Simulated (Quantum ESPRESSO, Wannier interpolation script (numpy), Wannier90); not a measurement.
# Berry curvature and Hall response of 1T CrFI monolayer, part 3 of 3

How large a transverse current does the Berry curvature of 1T CrFI monolayer drive, and how does it follow the filling?

Quantum ESPRESSO and Wannier90; PBE, plane waves, spinors with spin–orbit coupling; Wannier interpolation.

So far. Step 3 (Relaxation): Over 13 geometries the lattice constant goes from 3.601 to 3.701 Å and the thickness between the outer atoms from 2.66 to 2.57 Å; the total force ends at 0.0091 eV/Å. Step 4 (The state with spin–orbit coupling): The run ends ferromagnetic, in the typed pattern.

### 11. Berry-phase sums

Level of this step: Wannier interpolation of PBE plane-wave DFT on spinors with spin-orbit coupling, PseudoDojo norm-conserving fully relativistic potentials; rigid bands, intrinsic parts; majority spin along the axis (Wannier interpolation script (numpy)).

The Berry curvature peaks sharply where spin–orbit coupling splits states near the Fermi energy, so the sum is repeated on finer meshes, and a temperature smooths the occupation step.

A script takes Wannier90's subspace and gauge as they are, with no iterations of its own, and reads the exact spin matrices. Pairs of states closer than 0.02 eV are damped in the spin and orbital sums (the key broadening serves the optics alone). Meshes are rounded to multiples of the Wannier mesh, and the results are averaged over the point group, which imposes its zeros and equalities. The cell holds 15.9 Å along the normal, vacuum included. Logs give S/cm of that cell; tables and results give the sheet's conductance, and components with a current or field along the normal have no meaning. The axis is that of the majority spin, which the programs print as a positive magnetization.

File berry.in:

```
seed = w
model = wannier90
reduce_mesh = true
fermi_energy = -0.16962
temperature = 300
threads = 4
electrons = 20
moments = 0.000 0.000 3.404  -0.000 0.000 0.034  0.000 -0.000 -0.088
meshes = 52 52 1  108 108 1  164 164 1
outer_window = -24.26 18.76
frozen_window = -24.26 2.83
broadening = 0.1
plane = -0.5 -0.5 -0.0  1 0 0  0 1 0
plane_points = 61
node_window = 0.2
node_mesh = 14
filled_bands = 20
```

Command:

```sh
$ python berry.py berry.in
```

Output:

```text
Wannier interpolation of Berry-phase quantities

 bands 94, functions 28, k-points 16 (4 4 1), neighbours 8
 states in the outer window: 88 to 93; frozen: 25 to 27
 subspace: Omega_I = 25.7735 A^2 [...]; least singular value of the projections 2.30e-01; [...]; share on the trial orbitals 0.9296
 total spread 35.7742 A^2
   n      centre (A)                     spread (A^2)
   1    0.0000    0.0000    9.1440     3.1597
   2    0.0000    0.0000    9.3211     2.4027
   3    0.0000    0.0000    8.2498     0.7244
   4    0.0000    0.0000    8.1351     1.3715
   5    0.0000    0.0067    8.2400     0.7221
   6    0.0000    0.0218    8.1999     1.2407
[...]
sums are averaged over 6 operations of the point group (3 with time reversal)
 Fermi level of the model for 20 electrons at 300 K: -0.1485 eV (+21 meV from the typed one)
 model ready after 1 s

 anomalous Hall conductivity at the Fermi level (S/cm)
   mesh            T = 0: yz          zx          xy    |  T: yz          zx          xy       seconds   points summed
   52   52    1          0.0         0.0        32.5  |         0.0         0.0        46.6       1.1      2704
  108  108    1          0.0         0.0        33.8  |         0.0         0.0        46.6       0.9      2176
  164  164    1          0.0         0.0        32.2  |         0.0         0.0        46.5       1.9      4816
 mesh 52 52 1: spin Hall z:xy x:yz y:zx     -21.4      -0.7      -3.0; orbital     -13.0     -69.5     -66.0; Nernst   0.000   0.000   1.023
 mesh 108 108 1: spin Hall z:xy x:yz y:zx     -21.4      -0.7      -3.0; orbital     -12.8     -69.5     -66.0; Nernst   0.000   0.000   1.021
 mesh 164 164 1: spin Hall z:xy x:yz y:zx     -21.3      -0.7      -3.0; orbital     -12.9     -69.5     -66.0; Nernst   0.000   0.000   1.023
 largest part removed by the averaging on the shifted mesh 52 52 1 (noise of model and mesh): ahc 0, shc 0, ohc 1

 at the Fermi level, T = 300 K: states below 20.000, density of states 1.530 /eV a cell
 anomalous Nernst conductivity yz zx xy (A/(m K)):     0.000     0.000     1.023
 plasma energies xx yy zz (eV):    1.235    1.235    0.000
 spin moment of the model (muB):    0.000    0.000    4.003
 orbital moment about the atoms (muB):   0.0000   0.0000  -0.0356
 spin Hall conductivity ((hbar/e) S/cm); rows current, columns field
   x         9.9        0.0        0.0
             0.0       -9.9       -0.7
             0.0        3.0        0.0
   y         0.0       -9.9        0.7
            -9.9        0.0        0.0
            -3.0        0.0        0.0
   z         0.0      -21.3        0.0
            21.3        0.0        0.0
             0.0        0.0        0.0
 orbital (atom-centred) Hall conductivity ((hbar/e) S/cm); rows current, columns field
   x       110.8        0.0        0.0
             0.0     -110.8      -69.5
             0.0       66.0        0.0
   y         0.0     -110.8       69.5
          -110.8        0.0        0.0
           -66.0        0.0        0.0
   z         0.0      -12.9        0.0
            12.9        0.0        0.0
             0.0        0.0        0.0
 Berry curvature dipole D_ab:   0.0000   0.0038   0.0000  -0.0038   0.0000   0.0000   0.0000   0.0000   0.0000

[...]
curvature map on 61 x 61 points: largest |Omega| x y z (A^2)        1.9        2.0        9.7

 touching points of neighbouring bands within 0.2 eV: 0 found (0 s; the search isn't exhaustive)
    k (fractional)              lower band  E-EF (eV)  Chern number

 hybrid Wannier centres of the lowest 20 bands of the model
   normal  place   least direct gap (eV)   Chern number
   b3      0.0          0.040                  2

 done after 8 s
```

Run time: 8.1 s. Hardware: 4 threads of Arm Neoverse V1, shared host; peak memory 0.15 GiB.

Counting electrons on the dense mesh moves the Fermi energy by +21 meV from the typed one; the mesh and smearing of the self-consistent run and the miss of the model all enter. All sums of the script use the moved value.

The model follows the run's bands within 1.5 eV of the Fermi energy to 16 meV r.m.s. and 56 meV at worst, inside the 50 and 400 meV that were set as limits.

On the meshes from coarse to fine the Hall conductance at 300 K reads 0.191, 0.191 and 0.191 e²/h. The last step changes it by under 1 %, so at the Fermi energy the sum has settled for this model.

On the meshes from coarse to fine the spin Hall component z:xy at 300 K reads -0.088, -0.088 and -0.087 (hbar/e) e²/h. The value is small.

Hybrid Wannier centre against k along the second vector; 7 of 20 lines; values in fraction of the first vector:

| k along the second vector | 1 | 2 | 3 | 4 | 5 | 6 | 7 |
| --- | --- | --- | --- | --- | --- | --- | --- |
| 0.00 | 0.003 | 0.038 | 0.311 | 0.321 | 0.324 | 0.329 | 0.332 |
| 0.05 | 0.002 | 0.032 | 0.311 | 0.321 | 0.325 | 0.329 | 0.332 |
| 0.10 | 0.003 | 0.042 | 0.311 | 0.321 | 0.325 | 0.329 | 0.332 |
| 0.15 | 0.004 | 0.0820 | 0.313 | 0.322 | 0.326 | 0.33 | 0.332 |
| 0.20 | 0 | 0.015 | 0.318 | 0.323 | 0.328 | 0.332 | 0.333 |
| 0.25 | 0.001 | 0.023 | 0.318 | 0.324 | 0.329 | 0.332 | 0.333 |
| 0.30 | 0.002 | 0.0270 | 0.318 | 0.326 | 0.33 | 0.333 | 0.333 |
| 0.35 | 0.00300 | 0.0490 | 0.319 | 0.327 | 0.33 | 0.333 | 0.334 |
| 0.40 | 0 | 0.005 | 0.209 | 0.321 | 0.328 | 0.33 | 0.333 |
| 0.45 | 0 | 0.006 | 0.242 | 0.322 | 0.329 | 0.33 | 0.332 |
| 0.50 | 0.001 | 0.007 | 0.253 | 0.322 | 0.329 | 0.33 | 0.332 |
| 0.55 | 0.001 | 0.007 | 0.263 | 0.323 | 0.329 | 0.33 | 0.332 |
| 0.60 | 0.001 | 0.00600 | 0.273 | 0.322 | 0.328 | 0.33 | 0.333 |
| 0.65 | 0.003 | 0.008 | 0.315 | 0.327 | 0.33 | 0.332 | 0.334 |
| 0.70 | 0.002 | 0.0180 | 0.316 | 0.326 | 0.33 | 0.333 | 0.334 |
| 0.75 | 0.001 | 0.023 | 0.316 | 0.324 | 0.329 | 0.333 | 0.333 |
| 0.80 | 0.001 | 0.078 | 0.314 | 0.323 | 0.328 | 0.332 | 0.333 |
| 0.85 | 0.001 | 0.00300 | 0.201 | 0.313 | 0.322 | 0.326 | 0.331 |
| 0.90 | 0.001 | 0.005 | 0.141 | 0.312 | 0.321 | 0.325 | 0.33 |
| 0.95 | 0 | 0.00500 | 0.0690 | 0.311 | 0.321 | 0.325 | 0.329 |
| 1.00 | 0.003 | 0.038 | 0.311 | 0.321 | 0.324 | 0.329 | 0.332 |

The lowest 20 bands of the model come within 40 meV of the next, too close against the model's miss for its index to be trusted.

T = 300 K, mesh [164, 164, 1]. Table of anomalous Hall conductivity, xy by shift of the Fermi energy, zero at the neutral filling:

| shift of the Fermi energy (eV) | anomalous Hall conductivity, xy (e²/h) |
| --- | --- |
| -1.50 | 0.513 |
| -1.40 | 0.305 |
| -1.30 | 0.171 |
| -1.20 | -0.725 |
| -1.10 | -0.511 |
| -1.00 | -0.015 |
| -0.90 | 0 |
| -0.80 | 0 |
| -0.65 | 0.008 |
| -0.55 | 0.016 |
| -0.45 | 0.026 |
| -0.35 | 0.071 |
| -0.25 | 0.609 |
| -0.15 | 1.70 |
| -0.05 | 0.559 |
| 0.00 | 0.19 |
| 0.05 | -0.023 |
| 0.15 | -0.32 |
| 0.25 | -0.528 |
| 0.35 | -0.488 |
| 0.45 | -0.32 |
| 0.55 | -0.132 |
| 0.65 | -0.023 |
| 0.80 | 0 |
| 0.90 | 0 |
| 1.00 | 0 |
| 1.10 | 0 |
| 1.20 | 0 |
| 1.30 | 0 |
| 1.40 | 0 |
| 1.50 | 0.003 |

T = 300 K, mesh [164, 164, 1]. The spin Hall conductivity, z:xy by shift of the Fermi energy, zero at the neutral filling:

| shift of the Fermi energy (eV) | spin Hall conductivity, z:xy ((hbar/e) e²/h) |
| --- | --- |
| -1.50 | 0.252 |
| -1.40 | 0.036 |
| -1.35 | 0.003 |
| -1.25 | 0.13 |
| -1.20 | 0.324 |
| -1.10 | 0.22 |
| -1.00 | 0.012 |
| -0.95 | 0.006 |
| -0.85 | 0.005 |
| -0.75 | 0.005 |
| -0.70 | 0.003 |
| -0.60 | -0.001 |
| -0.55 | -0.003 |
| -0.45 | -0.009 |
| -0.35 | -0.031 |
| -0.30 | -0.094 |
| -0.20 | -0.623 |
| -0.10 | -0.575 |
| -0.05 | -0.267 |
| 0.00 | -0.087 |
| 0.05 | 0.018 |
| 0.10 | 0.093 |
| 0.20 | 0.232 |
| 0.30 | 0.267 |
| 0.35 | 0.245 |
| 0.45 | 0.161 |
| 0.55 | 0.067 |
| 0.60 | 0.033 |
| 0.70 | 0.003 |
| 0.75 | 0.001 |
| 0.85 | 0.001 |
| 0.95 | 0.001 |
| 1.00 | 0.001 |
| 1.10 | 0.001 |
| 1.20 | 0.001 |
| 1.25 | 0.001 |
| 1.35 | 0.001 |
| 1.40 | 0.001 |
| 1.50 | 0 |

Sign(Ω) log10(1 + |Ω|/Å²), Ω along z of the filled states over k along [1.0, 0.0, 0.0] and k along [0.0, 1.0, 0.0].

Ten even steps from '0' (-0.99) to '9' (0.90), each cell a mean:
```
148887655678873100123444321000
014677544557764200123444443200
002455345553455310123445544321
211345433442345431123445554432
321234554333455542113445555443
323324566778766543243344444444
334542467789987764245433444443
223553278997577887434542223332
111222389965555679952221111111
001234578966555566986543210000
013444567875556655697655443210
335555556786555655568765555543
888875445789555555549875445688
888887323368975566559985223588
766677555435788876798875255567
665566655552567789998765245546
555555555552355667876665424545
655555556665445554222455543566
765555555678755443254323445787
876555555678875432245541234578
887665555678874211023421111247
378876556678972100123333210002
```
Columns: k along [1.0, 0.0, 0.0] from -0.5 to 0.5; rows upwards: k along [0.0, 1.0, 0.0] from -0.5 to 0.5.

### 12. Size in conductance quanta

The log gives 46.5 S/cm for a cell 15.87 Å high. A sheet's conductance is that value times the height: 46.5 S/cm × 15.87×10⁻⁸ cm = 0.738×10⁻⁵ S. One quantum is e²/h = 3.874×10⁻⁵ S, so the sheet carries 0.191 e²/h, whatever the vacuum.

### 13. Summary of results

| Item | Value |
| --- | --- |
| state | ferromagnetic |
| anomalous Hall conductivity at 300 K, σ_xy | 0.191 e²/h |
| anomalous Nernst conductivity at 300 K | 1.6 nA/K, in doubt |
| spin Hall conductivity z:xy (spin:current,field) at 300 K | -0.087 (hbar/e) e²/h |
| Wannier functions | 28, miss along the path 16 meV r.m.s. near the Fermi energy |

At 300 K the intrinsic Hall conductivity of the sheet is 0.191 e²/h. The spin Hall conductivity z:xy is -0.087 (hbar/e) e²/h. Within ±1.0 eV this spin Hall component is largest in size, about -0.81, with the Fermi energy shifted by -0.15 eV, and it changes sign in that range; away from zero shift the mesh wasn't checked. In doubt: the Nernst value (not checked against a second model). A shift of the Fermi energy by ±0.1 eV moves the largest component between -0.174 and 1.21 e²/h, so doping, disorder or another functional can change it much. The curvature on the map reaches about 9.7 Å². In the results only the spin Hall component with the spin along the moments is given; where spin–orbit splittings are small, it also hangs on the damping of close pairs (0.02 eV here). Only the intrinsic part is computed; wherever there are carriers, scattering adds side-jump and skew parts of either sign. The typed magnetic state was kept; it was not shown to be the lowest, and a real sample may order otherwise. Without a Hubbard U, semilocal functionals describe the d shells of such compounds poorly.

[Logs and program files are shortened in this print: banners, set-up blocks, solver, clock and traceback lines can be left out without a mark of their own.]

[Logs are printed without paths, hosts, clocks, repeated set-up lines and the standing remarks that a program may print on its own settings, such as how far it seeks lower states.]

[Hosts, paths, dates, database ids (printed as entryN), source tags and the programs' standing remarks are cut or masked in the printed files.]

[Where a cell is said to come from a database of computed structures, the database is the Materials Project.]

[Lattice constants of own cells that a recipe calls measured were typed without a cited source.]

[This study's Quantum ESPRESSO runs used version 7.5.]
